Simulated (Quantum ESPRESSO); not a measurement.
# Carriers in Ba2SeO (invented, CuAu-ordered zincblende type), part 2 of 8

How do electrons and holes move in Ba2SeO (invented, CuAu-ordered zincblende type)? Find the band edges, their curvature and the transport coefficients against doping.

Quantum ESPRESSO 7.5; DFT PBE, scalar-relativistic, plane waves, GBRV ultrasoft pseudopotentials.

So far, gap on the ground-state mesh (eV): step 2 (a first look on a coarse mesh) 1.45.

## (3) Relaxation

Band edges move by tens of meV for each per cent of volume, so cell and ions are relaxed before anything is read from the bands.

relax.in reads:

```
&CONTROL
  calculation   = 'vc-relax'
  prefix        = 'x'
  outdir        = './tmp'
  pseudo_dir    = './pseudo'
  tprnfor       = .true.
  tstress       = .true.
  forc_conv_thr = 2.0d-05
  etot_conv_thr = 1.0d-07
  nstep         = 40
/
&SYSTEM
  ibrav       = 0
  nat         = 4
  ntyp        = 3
  ecutwfc     = 45.0
  ecutrho     = 270.0
  occupations = 'fixed'
  nbnd        = 18
/
&ELECTRONS
  conv_thr         = 1.0d-11
  mixing_beta      = 0.7
  electron_maxstep = 100
/
&IONS
/
&CELL
  press_conv_thr = 0.1
/
ATOMIC_SPECIES
 O      15.9990  O.upf
 Se     78.9710  Se.upf
 Ba    137.3270  Ba.upf
CELL_PARAMETERS angstrom
     4.947970000    0.000000000    0.000000000
     0.000000000    4.947970000    0.000000000
     0.000000000    0.000000000    6.997490000
ATOMIC_POSITIONS crystal
 O      0.000000000   0.000000000   0.000000000
 Se     0.500000000   0.500000000   0.500000000
 Ba     0.000000000   0.500000000   0.250000000
 Ba     0.500000000   0.000000000   0.750000000
K_POINTS automatic
 6 6 4 0 0 0
```

Command:

```console
OMP_NUM_THREADS=1 mpirun -n 4 pw.x -nk 4 -in relax.in > relax.out
```

Output:

```text
[banner, memory and clock lines left out]
Program PWSCF v.7.5

     Message from routine setup:
     using ibrav=0 with symmetry is DISCOURAGED, use correct ibrav instead

     G-vector sticks info

     bravais-lattice index     =            0
     lattice parameter (alat)  =       9.3503  a.u.
     unit-cell volume          =    1156.0936 (a.u.)^3
     number of atoms/cell      =            4
     number of atomic types    =            3
     number of electrons       =        32.00
     number of Kohn-Sham states=           18
     kinetic-energy cutoff     =      45.0000  Ry
     charge density cutoff     =     270.0000  Ry
     scf convergence threshold =      1.0E-11
     mixing beta               =       0.7000
     number of iterations used =            8  plain     mixing
     energy convergence thresh.=      1.0E-07
     force convergence thresh. =      2.0E-05
     press convergence thresh. =      1.0E-01
     Exchange-correlation= SLA  PW   PBE  PBE
                           (   1   4   3   4   0   0   0)
     nstep                     =           40

     celldm(1)=   9.350308  celldm(2)=   0.000000  celldm(3)=   0.000000
     celldm(4)=   0.000000  celldm(5)=   0.000000  celldm(6)=   0.000000

     crystal axes: (cart. coord. in units of alat)
               a(1) = (   1.000000   0.000000   0.000000 )
               a(2) = (   0.000000   1.000000   0.000000 )
               a(3) = (   0.000000   0.000000   1.414214 )

     reciprocal axes: (cart. coord. in units 2 pi/alat)
               b(1) = (  1.000000  0.000000  0.000000 )
               b(2) = (  0.000000  1.000000  0.000000 )
               b(3) = (  0.000000  0.000000  0.707106 )

     PseudoPot. # 1 for O  read from file:
     ./pseudo/O.upf
     Pseudo is Ultrasoft + core correction, Zval =  6.0
     Using radial grid of  737 points,  5 beta functions with:
                l(1) =   0
                l(2) =   0
                l(3) =   1
                l(4) =   1
                l(5) =   2
     Q(r) pseudized with  8 coefficients,  rinner =    0.900   0.900   0.900
                                                       0.900   0.900

     PseudoPot. # 2 for Se read from file:
     ./pseudo/Se.upf
     Pseudo is Ultrasoft + core correction, Zval =  6.0
     Using radial grid of  877 points,  6 beta functions with:
                l(1) =   0
                l(2) =   0
                l(3) =   1
                l(4) =   1
                l(5) =   2
                l(6) =   2
     Q(r) pseudized with  8 coefficients,  rinner =    1.300   1.300   1.300
                                                       1.300   1.300

     PseudoPot. # 3 for Ba read from file:
     ./pseudo/Ba.upf
     Pseudo is Ultrasoft + core correction, Zval = 10.0
     Using radial grid of  907 points,  7 beta functions with:
                l(1) =   0
                l(2) =   0
                l(3) =   1
                l(4) =   1
                l(5) =   2
[...]
Q(r) pseudized with  6 coefficients,  rinner =    1.700   1.700   1.700
                                                       1.700   1.700   1.700
                                                       1.700

     atomic species   valence    mass     pseudopotential
     O                 6.00    15.99900     O ( 1.00)
     Se                6.00    78.97100     Se( 1.00)
     Ba               10.00   137.32700     Ba( 1.00)

      8 Sym. Ops. (no inversion) found

   Cartesian axes

     site n.     atom                  positions (alat units)
         1        O      tau(   1) = (   0.0000000   0.0000000   0.0000000  )
         2        Se     tau(   2) = (   0.5000000   0.5000000   0.7071072  )
         3        Ba     tau(   3) = (   0.0000000   0.5000000   0.3535536  )
         4        Ba     tau(   4) = (   0.5000000   0.0000000   1.0606607  )

     number of k points=    30
                       cart. coord. in units 2pi/alat
        k(    1) = (   0.0000000   0.0000000   0.0000000), wk =   0.0138889
        k(    2) = (   0.0000000   0.0000000   0.1767766), wk =   0.0277778
        k(    3) = (   0.0000000   0.0000000  -0.3535532), wk =   0.0138889
        k(    4) = (   0.0000000   0.1666667   0.0000000), wk =   0.0555556
        k(    5) = (   0.0000000   0.1666667   0.1767766), wk =   0.1111111
        k(    6) = (   0.0000000   0.1666667  -0.3535532), wk =   0.0555556
        k(    7) = (   0.0000000   0.3333333   0.0000000), wk =   0.0555556
        k(    8) = (   0.0000000   0.3333333   0.1767766), wk =   0.1111111
        k(    9) = (   0.0000000   0.3333333  -0.3535532), wk =   0.0555556
        k(   10) = (   0.0000000  -0.5000000   0.0000000), wk =   0.0277778
        k(   11) = (   0.0000000  -0.5000000   0.1767766), wk =   0.0555556
        k(   12) = (   0.0000000  -0.5000000  -0.3535532), wk =   0.0277778
        k(   13) = (   0.1666667   0.1666667   0.0000000), wk =   0.0555556
        k(   14) = (   0.1666667   0.1666667   0.1767766), wk =   0.1111111
        k(   15) = (   0.1666667   0.1666667  -0.3535532), wk =   0.0555556
        k(   16) = (   0.1666667   0.3333333   0.0000000), wk =   0.1111111
[...]
Dense  grid:    86721 G-vectors     FFT dimensions: (  50,  50,  72)

     Smooth grid:    47117 G-vectors     FFT dimensions: (  40,  40,  60)

     Check: negative core charge=   -0.000001

     Initial potential from superposition of free atoms

     starting charge      31.9699, renormalised to      32.0000

     negative rho (up, down):  1.905E-01 0.000E+00
     Starting wfcs are   34 randomized atomic wfcs

     per-process dynamical memory:    86.5 Mb

     Self-consistent Calculation

     iteration #  1     ecut=    45.00 Ry     beta= 0.70
     Davidson diagonalization with overlap
     ethr =  1.00E-02,  avg # of iterations =  2.0

     negative rho (up, down):  1.822E-01 0.000E+00

     total energy              =    -216.13541164 Ry
     estimated scf accuracy    <       1.33247366 Ry

     iteration #  2     ecut=    45.00 Ry     beta= 0.70
     Davidson diagonalization with overlap
     ethr =  4.16E-03,  avg # of iterations =  6.8

     negative rho (up, down):  1.780E-01 0.000E+00

     total energy              =    -214.87849228 Ry
     estimated scf accuracy    <      14.38826579 Ry

     iteration #  3     ecut=    45.00 Ry     beta= 0.70
     Davidson diagonalization with overlap
     ethr =  4.16E-03,  avg # of iterations =  5.0

     negative rho (up, down):  1.756E-01 0.000E+00

     total energy              =    -216.83936532 Ry
     estimated scf accuracy    <       0.49497755 Ry

[...]
k(   27) = (   0.3520168  -0.5280252  -0.3781548), wk =   0.0555556
        k(   28) = (  -0.5280252  -0.5280252   0.0000000), wk =   0.0138889
        k(   29) = (  -0.5280252  -0.5280252   0.1890774), wk =   0.0277778
        k(   30) = (  -0.5280252  -0.5280252  -0.3781548), wk =   0.0138889

     Dense  grid:    72509 G-vectors     FFT dimensions: (  48,  48,  72)

     Smooth grid:    39545 G-vectors     FFT dimensions: (  40,  40,  54)

     Initial potential from superposition of free atoms

     starting charge      31.9699, renormalised to      32.0000

[...]
Starting wfcs are   34 randomized atomic wfcs

     per-process dynamical memory:    93.9 Mb

     Self-consistent Calculation

[...]
total energy              =    -216.92213049 Ry
[...]
iteration # 10     ecut=    45.00 Ry     beta= 0.70
     Davidson diagonalization with overlap
     ethr =  1.10E-09,  avg # of iterations =  5.8

[...]
total energy              =    -216.92213099 Ry
     estimated scf accuracy    <       0.00000049 Ry

     iteration # 11     ecut=    45.00 Ry     beta= 0.70
     Davidson diagonalization with overlap
     ethr =  1.10E-09,  avg # of iterations =  2.0

[...]
total energy              =    -216.92213102 Ry
     estimated scf accuracy    <       0.00000005 Ry

     iteration # 12     ecut=    45.00 Ry     beta= 0.70
     Davidson diagonalization with overlap
     ethr =  1.66E-10,  avg # of iterations =  3.2

     negative rho (up, down):  1.703E-01 0.000E+00

     total energy              =    -216.92213104 Ry
     estimated scf accuracy    <          4.8E-09 Ry

     iteration # 13     ecut=    45.00 Ry     beta= 0.70
     Davidson diagonalization with overlap
     ethr =  1.50E-11,  avg # of iterations =  3.3

     negative rho (up, down):  1.703E-01 0.000E+00

     total energy              =    -216.92213104 Ry
     estimated scf accuracy    <          1.1E-09 Ry

     iteration # 14     ecut=    45.00 Ry     beta= 0.70
     Davidson diagonalization with overlap
     ethr =  3.56E-12,  avg # of iterations =  2.9

     negative rho (up, down):  1.703E-01 0.000E+00

     total energy              =    -216.92213104 Ry
     estimated scf accuracy    <          1.1E-10 Ry

     iteration # 15     ecut=    45.00 Ry     beta= 0.70
     Davidson diagonalization with overlap
     ethr =  3.32E-13,  avg # of iterations =  3.5

     negative rho (up, down):  1.703E-01 0.000E+00

     total energy              =    -216.92213104 Ry
     estimated scf accuracy    <          3.8E-12 Ry

     iteration # 16     ecut=    45.00 Ry     beta= 0.70
     Davidson diagonalization with overlap
     ethr =  1.00E-13,  avg # of iterations =  2.0

     negative rho (up, down):  1.703E-01 0.000E+00

     total energy              =    -216.92213104 Ry
     estimated scf accuracy    <          6.7E-13 Ry

     iteration # 17     ecut=    45.00 Ry     beta= 0.70
     Davidson diagonalization with overlap
     ethr =  1.00E-13,  avg # of iterations =  1.0

     negative rho (up, down):  1.703E-01 0.000E+00

     End of self-consistent calculation

          k = 0.0000 0.0000 0.0000 (  4911 PWs)   bands (ev):

[...]
k = 0.0000 0.0000 0.1891 (  4974 PWs)   bands (ev):

[...]
k = 0.0000 0.0000-0.3782 (  4954 PWs)   bands (ev):

[...]
k =-0.0000 0.1760 0.0000 (  4955 PWs)   bands (ev):

[...]
k =-0.0000 0.1760 0.1891 (  4956 PWs)   bands (ev):

[...]
k =-0.0000 0.1760-0.3782 (  4976 PWs)   bands (ev):

[...]
k =-0.0000 0.3520 0.0000 (  4951 PWs)   bands (ev):

[...]
k =-0.0000 0.3520 0.1891 (  4941 PWs)   bands (ev):

[...]
k =-0.0000 0.3520-0.3782 (  4942 PWs)   bands (ev):

[...]
k = 0.0000-0.5280 0.0000 (  4930 PWs)   bands (ev):

[...]
k = 0.0000-0.5280 0.1891 (  4930 PWs)   bands (ev):

[...]
k = 0.0000-0.5280-0.3782 (  4944 PWs)   bands (ev):

[...]
k = 0.1760 0.1760 0.0000 (  4951 PWs)   bands (ev):

[...]
k = 0.1760 0.1760 0.1891 (  4948 PWs)   bands (ev):

[...]
k = 0.1760 0.1760-0.3782 (  4954 PWs)   bands (ev):

[...]
k = 0.1760 0.3520 0.0000 (  4950 PWs)   bands (ev):

[...]
k = 0.1760 0.3520 0.1891 (  4935 PWs)   bands (ev):

[...]
k = 0.1760 0.3520-0.3782 (  4936 PWs)   bands (ev):

[...]
k = 0.1760-0.5280 0.0000 (  4916 PWs)   bands (ev):

[...]
k = 0.1760-0.5280 0.1891 (  4926 PWs)   bands (ev):

[...]
k = 0.1760-0.5280-0.3782 (  4936 PWs)   bands (ev):

[...]
k = 0.3520 0.3520 0.0000 (  4944 PWs)   bands (ev):

[...]
k = 0.3520 0.3520 0.1891 (  4931 PWs)   bands (ev):

[...]
7.4090   8.4262

          k = 0.3520 0.3520-0.3782 (  4938 PWs)   bands (ev):

[...]
7.5040   8.5810

          k = 0.3520-0.5280 0.0000 (  4922 PWs)   bands (ev):

[...]
7.5248   8.3047

          k = 0.3520-0.5280 0.1891 (  4924 PWs)   bands (ev):

[...]
7.5152   8.3281

          k = 0.3520-0.5280-0.3782 (  4924 PWs)   bands (ev):

   -21.5176 -21.5163 -10.8949  -7.5844  -7.2324  -6.8832  -6.8331  -6.5735
    -5.9183  -5.1340   3.5614   3.6395   3.8867   3.8991   4.1186   4.3440
     7.5121   8.4235

          k =-0.5280-0.5280 0.0000 (  4972 PWs)   bands (ev):

   -21.5136 -21.5136 -10.9435  -7.7868  -6.9298  -6.8792  -6.8792  -6.5708
    -5.8613  -5.2289   3.1670   3.1670   4.1052   4.2146   4.2146   4.4449
     7.6638   8.1390

          k =-0.5280-0.5280 0.1891 (  4900 PWs)   bands (ev):

   -21.5136 -21.5136 -10.9428  -7.7014  -7.0785  -6.8825  -6.8825  -6.5824
    -5.8498  -5.1555   3.3306   3.3306   4.1132   4.1132   4.1141   4.4453
     7.6506   8.1827

          k =-0.5280-0.5280-0.3782 (  4960 PWs)   bands (ev):

   -21.5136 -21.5136 -10.9422  -7.5510  -7.2860  -6.8858  -6.8858  -6.5936
    -5.8386  -5.0881   3.5933   3.5933   3.9141   3.9141   4.1231   4.4455
     7.6385   8.1593

     highest occupied, lowest unoccupied level (ev):     4.5209    6.3527

!    total energy              =    -216.92213104 Ry
     estimated scf accuracy    <          1.2E-13 Ry

     The total energy is the sum of the following terms:
     one-electron contribution =     -48.33402854 Ry
     hartree contribution      =      37.01566372 Ry
     xc contribution           =     -92.63350212 Ry
     ewald contribution        =    -112.97026411 Ry

     convergence has been achieved in  17 iterations

     negative rho (up, down):  1.703E-01 0.000E+00

     Forces acting on atoms (cartesian axes, Ry/au):

     atom    1 type  1   force =     0.00000000    0.00000000    0.00000000
     atom    2 type  2   force =     0.00000000    0.00000000    0.00000000
     atom    3 type  3   force =     0.00000000    0.00000000    0.00001190
     atom    4 type  3   force =     0.00000000    0.00000000   -0.00001190

     Total force =     0.000017     Total SCF correction =     0.000000

     Computing stress (Cartesian axis) and pressure

     negative rho (up, down):  1.703E-01 0.000E+00
          total   stress  (Ry/bohr**3)                   (kbar)     P=        0.14
   0.00000091   0.00000000   0.00000000            0.13        0.00        0.00
   0.00000000   0.00000091   0.00000000            0.00        0.13        0.00
   0.00000000   0.00000000   0.00000103            0.00        0.00        0.15

     XML data file, charge density, pseudopotentials, collected wavefunctions
```

The job ended after 10 min (4 MPI ranks of Arm Neoverse V1, shared host; peak memory 0.27 GiB; 41 min of CPU time).

The steps of the relaxation (22 of 26):

| step | energy less that of the first step (eV) | largest force (eV/Å) | volume (Å³) |
| --- | --- | --- | --- |
| 1 | 0.0000 | 2.0698 | 171.32 |
| 2 | -0.1912 | 1.8824 | 169.55 |
| 3 | -0.4534 | 1.5936 | 166.62 |
| 5 | -1.1065 | 0.3726 | 153.52 |
| 6 | -1.1746 | 0.2734 | 146.42 |
| 7 | -1.1807 | 0.1447 | 146.87 |
| 8 | -1.1864 | 0.0385 | 146.14 |
| 9 | -1.1903 | 0.0301 | 144.45 |
| 11 | -1.1908 | 0.0022 | 143.71 |
| 12 | -1.1908 | 0.0006 | 143.71 |
| 13 | -1.1908 | 0.0010 | 143.71 |
| 14 | -1.1908 | 0.0023 | 143.71 |
| 15 | -1.1908 | 0.0036 | 143.71 |
| 16 | -1.1908 | 0.0050 | 143.71 |
| 18 | -1.1909 | 0.0079 | 143.71 |
| 19 | -1.1909 | 0.0093 | 143.70 |
| 20 | -1.1910 | 0.0101 | 143.69 |
| 21 | -1.1910 | 0.0097 | 143.67 |
| 22 | -1.1911 | 0.0069 | 143.64 |
| 24 | -1.1911 | 0.0018 | 143.62 |
| 25 | -1.1911 | 0.0002 | 143.62 |
| 26 | -1.1862 | 0.0003 | 143.62 |

| conventional cell, symmetrised | before | after | change |
| --- | --- | --- | --- |
| a (Å) | 4.948 | 4.685 | -5.3 % |
| b (Å) | 4.948 | 4.685 | -5.3 % |
| c (Å) | 6.997 | 6.542 | -6.5 % |
| volume (Å³/atom) | 42.83 | 35.90 | -16.2 % |

The atoms that moved most (Å, as changes of fractional coordinates times the final cell):

| atom | dx | dy | dz | length |
| --- | --- | --- | --- | --- |
| Ba3 | 0.000 | 0.000 | -0.403 | 0.403 |
| Ba4 | 0.000 | 0.000 | 0.403 | 0.403 |

The relaxed structure:

```xyz
4
Lattice="4.6854 0.0000 0.0000 0.0000 4.6854 0.0000 0.0000 0.0000 6.5423" Properties=species:S:1:pos:R:3 pbc="T T T"
O     0.0000    0.0000    0.0000
Se    2.3427    2.3427    3.2711
Ba    0.0000    2.3427    1.2328
Ba    2.3427    0.0000    5.3095
```

This step gave:

| Property | Result |
| --- | --- |
| free energy | -2951.3759 eV |
| energy per atom | -737.8440 eV |
| volume per atom | 35.90 Å³ |
| pressure | 0.01367 GPa |
| gap on the ground-state mesh | 1.832 eV |

The relaxation ends with a largest force of 3.1e-4 eV/Å.

[end of part 2 of 8]

[Launcher and loader lines and one remark on files are left out of these logs.]

[Logs are printed without paths, hosts, clocks, repeated set-up lines and the standing remarks that a program may print on its own settings, such as how far it seeks lower states.]

[Hosts, paths, dates, database ids (printed as entryN), source tags and the programs' standing remarks are cut or masked in the printed files.]
